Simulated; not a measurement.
# Twisted Janus MoSSe bilayer, 87.80° (78 atoms): cost and accuracy of settings, part 2 of 3

One fixed geometry of twisted Janus MoSSe bilayer, 87.80° (78 atoms) is solved on a ladder of settings. A setting counts as converged where the r.m.s. difference of forces stays under 1 % of the r.m.s. force.

Kohn-Sham DFT, PBE+D3(BJ), PAW (set soft_2, large core), plane waves.

The cell: 26 Mo, 26 S and 26 Se. Beside vacuum, support functions can miss their usual error bounds without a warning. Only the Γ point is sampled in the main run, in a cell whose shortest periodic width is 10 Å.

So far. Step 3 (Cutoff 600 eV): Forces differ from the reference by 0.45 meV/Å r.m.s., 0.22 % of their size, well within a tolerance of 1 %; the energy by -0.70 meV/atom. It took 80 s and 17 cycles; the reference's time can't be set against it, since the two runs asked for unlike analyses. Step 4 (K-mesh 2×2×1): Forces differ from the reference by 12 meV/Å r.m.s., 5.5 % of their size, far over a tolerance of 1 %; the energy by +14 meV/atom.

### 5. Dispersion D4

One dispersion term is swapped for another; the reference holds D3(BJ). Such a term doesn't depend on the density, so the levels stay.

This step: Kohn-Sham DFT, PBE+D4, PAW (set soft_2, large core), plane waves.

Input file input.yaml:

```yaml
crystal:
  lattice:
    - [11.6099, 0.0, 0.0]
    - [-5.80495, 10.05447, 0.0]
    - [0.0, 0.0, 21.66]
  atoms:
    [... the 78 atom lines of step 2 ...]
kpoints:
  mp_grid: { grid: [1, 1, 1] }
hamiltonian:
  xc: pbe
  pseudopotentials: { kind: paw, core: large }
  dispersion: d4
scf:
  occupations: { method: fixed }
output:
  forces: true
  populations: true
  dos:
    method: { smearing: { sigma: 0.08 } }
    de: 0.1
    projected:
      site_lists:
        Mo: [Mo]
        S: [S]
        Se: [Se]
        layer_1: [0, 1, 2, 3, 4, 5, 6, 7, 8, 9, 10, 11, 12, 13, 14, 15, 16, 17, 18, 19, 20, 21, 22, 23, 24, 25, 26, 27, 28, 29, 30, 31, 32, 33, 34, 35, 36, 37, 38]
        layer_2: [39, 40, 41, 42, 43, 44, 45, 46, 47, 48, 49, 50, 51, 52, 53, 54, 55, 56, 57, 58, 59, 60, 61, 62, 63, 64, 65, 66, 67, 68, 69, 70, 71, 72, 73, 74, 75, 76, 77]
  eigenvalues: true
```

Command:

```
$ dft run input.yaml --threads 4 --pin off --max-ram 8192MiB --backend cpu --events-out ev --progress --plain --runs-dir out
```

Numbers of over 12 decimals in the logs are rounded to 6 here.

What it wrote:

```text
[...]
Crystal: 78 atoms, lattice volume = 2528.402 Å³
Basis set: ecut = 420 eV, 49423 PW (Γ), exchange–correlation on 160×160×300 points (8 copies of the dense FFT grid, shifted against one another)
Bands: 416, of which v1, the nominal top of the filled ones, is band 338 counted from 1 (337 counted from 0)
Symmetry: 1 space group operations
[...]
k-points: 1
[...]
SCF iter   1: F=—  HF=-219466.842105 eV  |F-HF|=—  |Δ(HF+E_count)|=         —  Δρ=6.02e-2  dr2=1.38e2  ethr=3.10e-3  ⟨swp⟩=6.0  Hψ=1592  notcnv=0  defer=72
[...]
SCF iter  16: F=—  HF=-219435.109774 eV  |F-HF|=—  |Δ(HF+E_count)|=   3.09e-8  Δρ=1.35e-6  dr2=1.49e-7  ethr=6.39e-11  ⟨swp⟩=3.0  Hψ=534  notcnv=0  defer=75
SCF iter  17: F=-219435.109774 eV  HF=-219435.109774 eV  |F-HF|=8.11e-8  |Δ(HF+E_count)|=   6.78e-9  Δρ=1.10e-6  dr2=9.11e-8  ethr=1.48e-11  ⟨swp⟩=16.0  Hψ=2357  notcnv=0
SCF 1 converged in 17 iterations: F = -219435.109774 eV  dr2 = 9.11e-8
[...]
SCF converged after 17 iterations
Free energy (F): -219435.109774 eV
[...]
Internal energy: -219435.109774 eV  (E = F + TS)
E sigma→0 (E₀):  -219435.109774 eV
Fermi energy:    4.069024 eV
[...]
Σ components = -219435.109774   (vs F -219435.109774, Δ=0.00e0)
--- Forces (eV/Å), atoms counted from 1 ---
  atom   1  Mo    -0.34343965     0.26348057    -0.55136480
  atom   2  S      0.22946438    -0.07273108     0.21978188
  atom   3  Se     0.29584223    -0.05667409    -0.09942281
  atom   4  Mo     0.04989958     0.09779837     0.06458550
[...]
atom  78  Se    -0.00713640     0.08863914    -0.10857797
  max |Σ_I F_I| component: 4.93e-6 eV/Å
--- Band table (eV) ---
[...]
--- Löwdin populations: 78 sites ---
  site symbol       q [e]
     0     Mo     13.7022
     1      S      6.0656
     2     Se      6.0433
[...]
77     Se      6.0374
  spilling = 0.007486 (of n_electrons = 676.000000)
```

The job ended after 51 s (4 threads of Arm Neoverse V2, shared host; peak memory 3.1 GiB).

Forces differ from the reference by 11 meV/Å r.m.s., 5.2 % of their size.

### 6. Support functions medium

The cell is solved in localised support functions.

This step: Kohn-Sham DFT, PBE+D3(BJ), PAW (set soft_2, large core), localised support functions (medium).

Changes to input.yaml since step 5:

```diff
@@ -11,6 +11,9 @@
   xc: pbe
+  dispersion: d3bj
   pseudopotentials: { kind: paw, core: large }
-  dispersion: d4
 scf:
   occupations: { method: fixed }
+  eigensolver: { kind: { support_functions: { accuracy: medium } } }
+  mixing: { beta: 0.2 }
+  max_iter: 150
 output:
@@ -19,3 +22,3 @@
   dos:
-    method: { smearing: { sigma: 0.08 } }
+    method: { smearing: { sigma: 0.1 } }
     de: 0.1
```

What it wrote:

```text
Warning: scf.eigensolver.kind.support_functions: disabling space-group detection — the functions' gradient is summed over unrotated k-points, so no spatial operation reduces the k-mesh or symmetrises the density; time reversal is kept, so that k and −k are solved as one point where they differ and the mesh holds both, and exact exchange and, on two spinor components, a DFT+U term hold to it where the run has them: [...]
settings of this run that can trade accuracy for cost: scf.eigensolver.kind.support_functions [...]
[...]
Crystal: 78 atoms, lattice volume = 2528.402 Å³
Basis set: ecut = 420 eV, 49423 PW (Γ), exchange–correlation on 160×160×300 points (8 copies of the dense FFT grid, shifted against one another)
Bands: 406, of which v1, the nominal top of the filled ones, is band 338 counted from 1 (337 counted from 0)
Symmetry: 1 space group operations
k-points: 1
[...]
SCF iter   1: F=—  HF=-219415.534256 eV  |F-HF|=—  |Δ(HF+E_count)|=         —  Δρ=5.72e-2  dr2=1.42e2  ethr=1.00e-1
[...]
SCF iter  20: F=—  HF=-219434.269427 eV  |F-HF|=—  |Δ(HF+E_count)|=   1.47e-3  Δρ=7.88e-6  dr2=3.14e-6  ethr=5.80e-10  κ⁻¹=1.6e-4(r=7)
SCF iter  21: F=-219434.270646 eV  HF=-219434.270646 eV  |F-HF|=1.03e-7  |Δ(HF+E_count)|=   1.22e-3  Δρ=4.03e-6  dr2=7.01e-7  ethr=4.64e-10
SCF 1 converged in 21 iterations: F = -219434.312959 eV  dr2 = 7.01e-7
[...]
output.dos: on the support functions the solved levels are converged up to 2.112 eV from the Fermi level, so that the curves end at 1.552 eV, below the run's highest bands: a larger scf.n_extra_bands or scf.max_iter (beside forces or a stress its default or more) can extend them
SCF converged after 21 iterations
Stability not checked: this state was not tested for a lower state beside it, because the mixer in use, unlike msr1, does not test its closes by its own steps (another_mixer; see scf.mixing.algorithm and scf.lower_state_search)
Free energy (F): -219434.312959 eV
[...]
Internal energy: -219434.312959 eV  (E = F + TS)
E sigma→0 (E₀):  -219434.312959 eV
Fermi energy:    4.069042 eV
[...]
Σ components = -219434.312959   (vs F -219434.312959, Δ=0.00e0)
--- Forces (eV/Å), atoms counted from 1 ---
  atom   1  Mo    -0.34289344     0.26366005    -0.55364521
  atom   2  S      0.22954147    -0.07126803     0.24595121
  atom   3  Se     0.29624153    -0.05677515    -0.11015780
  atom   4  Mo     0.04936785     0.09807900     0.06296493
[...]
atom  78  Se    -0.00754715     0.08955152    -0.12093528
  max |Σ_I F_I| component: 4.83e-2 eV/Å
--- Band table (eV) ---
[...]
--- Löwdin populations: 78 sites ---
  site symbol       q [e]
     0     Mo     13.7021
     1      S      6.0657
     2     Se      6.0434
[...]
77     Se      6.0375
  spilling = 0.007488 (of n_electrons = 676.000000)
[...]
```

Wall time 3.7 min (4 threads); peak memory 4.5 GiB.

The program notes that the band table was not solved further than the SCF left it and it switched symmetry off.

Keys that differ from the reference: support_functions.accuracy = "medium", scf.max_iter = 150 and scf.mixing.beta = 0.2.

Forces differ from the reference by 1.0 meV/Å r.m.s., 0.48 % of their size, within a tolerance of 1 %; the energy by -0.68 meV/atom. It took 3.7 min and 21 cycles; the reference's time can't be set against it, since the two runs asked for unlike analyses.

### 7. Functional PBEsol+D3(BJ)

PBEsol restores the gradient expansion of exchange for slowly varying densities and usually gives shorter bonds in solids than PBE. Besides, the parameters of the dispersion term change with the functional.

This step: Kohn-Sham DFT, PBEsol+D3(BJ), PAW (set soft_2, large core), plane waves.

Changes to input.yaml since step 6:

```diff
@@ -10,3 +10,3 @@
 hamiltonian:
-  xc: pbe
+  xc: pbesol
   dispersion: d3bj
@@ -15,5 +15,2 @@
   occupations: { method: fixed }
-  eigensolver: { kind: { support_functions: { accuracy: medium } } }
-  mixing: { beta: 0.2 }
-  max_iter: 150
 output:
```

What it wrote:

```text
[...]
Crystal: 78 atoms, lattice volume = 2528.402 Å³
Basis set: ecut = 420 eV, 49423 PW (Γ), exchange–correlation on 160×160×300 points (8 copies of the dense FFT grid, shifted against one another)
Bands: 416, of which v1, the nominal top of the filled ones, is band 338 counted from 1 (337 counted from 0)
Symmetry: 1 space group operations
[...]
k-points: 1
[...]
SCF iter   1: F=—  HF=-216331.885524 eV  |F-HF|=—  |Δ(HF+E_count)|=         —  Δρ=6.03e-2  dr2=1.35e2  ethr=3.10e-3  ⟨swp⟩=6.0  Hψ=1592  notcnv=0  defer=72
[...]
SCF iter  17: F=—  HF=-216298.831740 eV  |F-HF|=—  |Δ(HF+E_count)|=   1.32e-8  Δρ=1.15e-6  dr2=1.08e-7  ethr=1.48e-11  ⟨swp⟩=16.0  Hψ=2331  notcnv=0
SCF iter  18: F=-216298.831740 eV  HF=-216298.831740 eV  |F-HF|=4.54e-9  |Δ(HF+E_count)|=   5.85e-9  Δρ=4.14e-7  dr2=9.73e-9  ethr=1.48e-11  ⟨swp⟩=4.0  Hψ=1078  notcnv=0
SCF 1 converged in 18 iterations: F = -216298.831740 eV  dr2 = 9.73e-9
[...]
SCF converged after 18 iterations
Free energy (F): -216298.831740 eV
[...]
Internal energy: -216298.831740 eV  (E = F + TS)
E sigma→0 (E₀):  -216298.831740 eV
Fermi energy:    3.987045 eV
[...]
Σ components = -216298.831740   (vs F -216298.831740, Δ=0.00e0)
--- Forces (eV/Å), atoms counted from 1 ---
  atom   1  Mo    -0.33815312     0.25994367    -0.55543798
  atom   2  S      0.22285168    -0.06885468    -0.00363028
  atom   3  Se     0.28805778    -0.05297492     0.24666070
  atom   4  Mo     0.04630295     0.09774288     0.04885544
[...]
atom  78  Se    -0.00249231     0.08922400     0.14876833
  max |Σ_I F_I| component: 1.90e-5 eV/Å
--- Band table (eV) ---
[...]
--- Löwdin populations: 78 sites ---
  site symbol       q [e]
     0     Mo     13.7128
     1      S      6.0540
     2     Se      6.0404
[...]
77     Se      6.0345
  spilling = 0.007632 (of n_electrons = 676.000000)
```

It took 53 s on 4 threads; peak memory 3.1 GiB.

Forces differ from the reference by 143 meV/Å r.m.s., 68 % of their size; the gap by -0.0059 eV.

### 8. Small-core PAW

Another set of potentials is tried, to see how much of the result hangs on them. The valence count goes from 676 to 936 electrons, so the frozen core changes too.

This step: Kohn-Sham DFT, PBE+D3(BJ), PAW (set soft_2), plane waves.

Changes to input.yaml since step 7:

```diff
@@ -10,5 +10,5 @@
 hamiltonian:
-  xc: pbesol
+  xc: pbe
   dispersion: d3bj
-  pseudopotentials: { kind: paw, core: large }
+  pseudopotentials: { kind: paw }
 scf:
@@ -19,3 +19,3 @@
   dos:
-    method: { smearing: { sigma: 0.1 } }
+    method: { smearing: { sigma: 0.08 } }
     de: 0.1
```

What it wrote:

```text
[...]
Crystal: 78 atoms, lattice volume = 2528.402 Å³
Basis set: ecut = 420 eV, 49423 PW (Γ), exchange–correlation on 160×160×300 points (8 copies of the dense FFT grid, shifted against one another)
Bands: 562, of which v1, the nominal top of the filled ones, is band 468 counted from 1 (467 counted from 0)
Symmetry: 1 space group operations
[...]
k-points: 1
[...]
SCF iter   1: F=—  HF=-294596.767785 eV  |F-HF|=—  |Δ(HF+E_count)|=         —  Δρ=4.48e-3  dr2=1.42e0  ethr=1.77e-3  ⟨swp⟩=5.0  Hψ=1831  notcnv=0  defer=88
[...]
SCF iter  12: F=—  HF=-294596.792872 eV  |F-HF|=—  |Δ(HF+E_count)|=   7.41e-7  Δρ=2.44e-6  dr2=4.25e-7  ethr=7.30e-11  ⟨swp⟩=3.0  Hψ=715  notcnv=0  defer=82
SCF iter  13: F=-294596.792872 eV  HF=-294596.792872 eV  |F-HF|=3.21e-8  |Δ(HF+E_count)|=   1.11e-7  Δρ=1.01e-6  dr2=5.92e-8  ethr=1.07e-11  ⟨swp⟩=12.0  Hψ=3057  notcnv=0
SCF 1 converged in 13 iterations: F = -294596.792872 eV  dr2 = 5.92e-8
[...]
SCF converged after 13 iterations
Free energy (F): -294596.792872 eV
[...]
Internal energy: -294596.792872 eV  (E = F + TS)
E sigma→0 (E₀):  -294596.792872 eV
Fermi energy:    4.646385 eV
[...]
Σ components = -294596.792872   (vs F -294596.792872, Δ=0.00e0)
--- Forces (eV/Å), atoms counted from 1 ---
  atom   1  Mo    -0.34266047     0.26296742    -0.56081132
  atom   2  S      0.22894588    -0.07229370     0.24490071
  atom   3  Se     0.29550050    -0.05642686    -0.10130311
  atom   4  Mo     0.04995885     0.09772005     0.05553407
[...]
atom  78  Se    -0.00677871     0.08935178    -0.11431302
  max |Σ_I F_I| component: 2.19e-4 eV/Å
--- Band table (eV) ---
[...]
--- Löwdin populations: 78 sites ---
  site symbol       q [e]
     0     Mo     13.7371
     1      S      6.0644
     2     Se     16.0185
[...]
77     Se     16.0109
  spilling = 0.005157 (of n_electrons = 936.000000)
```

Run time: 61 s. Hardware: 4 threads; peak memory 3.7 GiB.

Forces differ from the reference by 4.4 meV/Å r.m.s., 2.1 % of their size.

### 9. Another try, on a changed input

The input is spoilt on purpose; the run shows how that looks.

This step: Kohn-Sham DFT, PBE+D3(BJ), PAW (set soft_2, large core), plane waves.

input.yaml, the sections that differ from step 8:

```yaml
hamiltonian:
  xc: pbe
  dispersion: d3bj
  pseudopotentials: { kind: paw, core: large }
scf:
  occupationss: { method: fixed }
  max_iter: 100
output:
  forces: true
# crystal, kpoints: as in step 8
```

What it wrote:

```text
Error: YAML parse error: error: line 92 column 3: unknown field `occupationss`, expected one of max_iter, algorithm, n_extra_bands, self_checks, convergence, lower_state_search, omitted_lower_state_checks, lower_solution_reach, mixing, occupations, eigensolver, initial_density, exx
  --> <input>:92:3
   |
90 |   pseudopotentials: { kind: paw, core: large }
91 | scf:
92 |   occupationss: { method: fixed }
   |   ^ unknown field `occupationss`, expected one of max_iter, algorithm, n_extra_bands, self_checks, convergence, lower_state_search, omitted_lower_state_checks, lower_solution_reach, mixing, occupations, eigensolver, initial_density, exx
93 |   max_iter: 100
94 | output:
   |
```

Wall time 0.02 s (4 threads); peak memory 0.022 GiB.

The run ended with an error.

The program's message: “Error: YAML parse error: error: line 92 column 3: unknown field `occupationss`, expected one of max_iter, algorithm, n_extra_bands, self_checks, convergence, lower_state_search, omitted_lower_state_ch …”

The fault in the input: a misspelt key (scf.occupations = "occupationss"). The fix is to spell the key as the program knows it.

### 10. Another setting: accuracy = "high" and basis.xc_grid = 2

Changed here: accuracy = "high" and basis.xc_grid = 2.

input.yaml, the sections that differ from step 9:

```yaml
scf:
  occupations: { method: fixed }
output:
  forces: true
  populations: true
  dos:
    method: { smearing: { sigma: 0.08 } }
    de: 0.1
    projected:
      site_lists:
        Mo: [Mo]
        S: [S]
        Se: [Se]
        layer_1: [0, 1, 2, 3, 4, 5, 6, 7, 8, 9, 10, 11, 12, 13, 14, 15, 16, 17, 18, 19, 20, 21, 22, 23, 24, 25, 26, 27, 28, 29, 30, 31, 32, 33, 34, 35, 36, 37, 38]
        layer_2: [39, 40, 41, 42, 43, 44, 45, 46, 47, 48, 49, 50, 51, 52, 53, 54, 55, 56, 57, 58, 59, 60, 61, 62, 63, 64, 65, 66, 67, 68, 69, 70, 71, 72, 73, 74, 75, 76, 77]
  eigenvalues: true
accuracy: high
basis:
  xc_grid: 2
# crystal, kpoints, hamiltonian: as in step 9
```

What it wrote:

```text
[...]
Crystal: 78 atoms, lattice volume = 2528.402 Å³
Basis set: ecut = 420 eV, 49423 PW (Γ), exchange–correlation on 180×180×360 points (8 copies of the dense FFT grid, shifted against one another)
Bands: 416, of which v1, the nominal top of the filled ones, is band 338 counted from 1 (337 counted from 0)
Symmetry: 1 space group operations
[...]
k-points: 1
[...]
SCF iter   1: F=—  HF=-219465.992303 eV  |F-HF|=—  |Δ(HF+E_count)|=         —  Δρ=6.02e-2  dr2=1.38e2  ethr=3.10e-3  ⟨swp⟩=6.0  Hψ=1592  notcnv=0  defer=72
[...]
SCF iter  16: F=—  HF=-219434.260024 eV  |F-HF|=—  |Δ(HF+E_count)|=   2.96e-8  Δρ=1.34e-6  dr2=1.46e-7  ethr=6.51e-11  ⟨swp⟩=3.0  Hψ=533  notcnv=0  defer=75
SCF iter  17: F=-219434.260024 eV  HF=-219434.260024 eV  |F-HF|=8.04e-8  |Δ(HF+E_count)|=   6.78e-9  Δρ=1.09e-6  dr2=8.99e-8  ethr=1.48e-11  ⟨swp⟩=16.0  Hψ=2357  notcnv=0
SCF 1 converged in 17 iterations: F = -219434.260024 eV  dr2 = 8.99e-8
[...]
SCF converged after 17 iterations
Free energy (F): -219434.260024 eV
[...]
Internal energy: -219434.260024 eV  (E = F + TS)
E sigma→0 (E₀):  -219434.260024 eV
Fermi energy:    4.069024 eV
[...]
Σ components = -219434.260024   (vs F -219434.260024, Δ=0.00e0)
--- Forces (eV/Å), atoms counted from 1 ---
  atom   1  Mo    -0.34320558     0.26336747    -0.55278821
  atom   2  S      0.22904016    -0.07222928     0.24627910
  atom   3  Se     0.29593236    -0.05662031    -0.11101928
  atom   4  Mo     0.04992553     0.09780407     0.06387036
[...]
atom  78  Se    -0.00690804     0.08951092    -0.12483601
  max |Σ_I F_I| component: 4.08e-6 eV/Å
--- Band table (eV) ---
[...]
--- Löwdin populations: 78 sites ---
  site symbol       q [e]
     0     Mo     13.7022
     1      S      6.0656
     2     Se      6.0433
[...]
77     Se      6.0374
  spilling = 0.007486 (of n_electrons = 676.000000)
```

Elapsed: 51 s, on 4 threads; peak memory 3.4 GiB.

Forces differ from the reference by 0.001 meV/Å r.m.s., 4.0e-4 % of their size. The change had no effect here: energy, forces and cycles are those of the reference.

### 11. What each setting buys

Differences are against the plane-wave reference (Kohn-Sham DFT, PBE+D3(BJ), PAW (set soft_2, large core), plane waves), whose r.m.s. force component is 0.210 eV/Å. Energies are set beside the reference only for runs with its functional, potentials and electron count. Times are for 4 threads of Arm Neoverse V2, shared host. The reference's time includes ELF and grids, which some other runs skip.

```
                                    run  Δ force, r.m.s. (meV/Å)  share of r.m.s. force (%)  Δ energy (meV/atom)  Δ gap (eV)  cycles     time  host memory (GiB)
                              reference                        -                          -                    -           -      17     52 s                3.1
                          cutoff 600 eV                    0.453                      0.216               -0.698     -1.0e-4      17     80 s                5.0
                           k-mesh 2×2×1                     11.6                       5.53                 14.1      0.0027      17  4.4 min                6.6
                          dispersion D4                     10.9                       5.18                    -           0      17     51 s                3.1
               support functions medium                     1.00                      0.479               -0.679     -5.0e-4      21  3.7 min                4.5
               functional PBEsol+D3(BJ)                      143                       68.1                    -     -0.0059      18     53 s                3.1
                         small-core PAW                     4.38                       2.09                    -     -0.0025      13     61 s                3.7
accuracy = "high" and basis.xc_grid = 2                    0.001                     4.0e-4                    0           0      17     51 s                3.4
```

[end of part 2 of 3]

[Logs are printed without paths, hosts, clocks, repeated set-up lines and the standing remarks that a program may print on its own settings, such as how far it seeks lower states.]

[Hosts, paths, dates, database ids (printed as entryN), source tags and the programs' standing remarks are cut or masked in the printed files.]
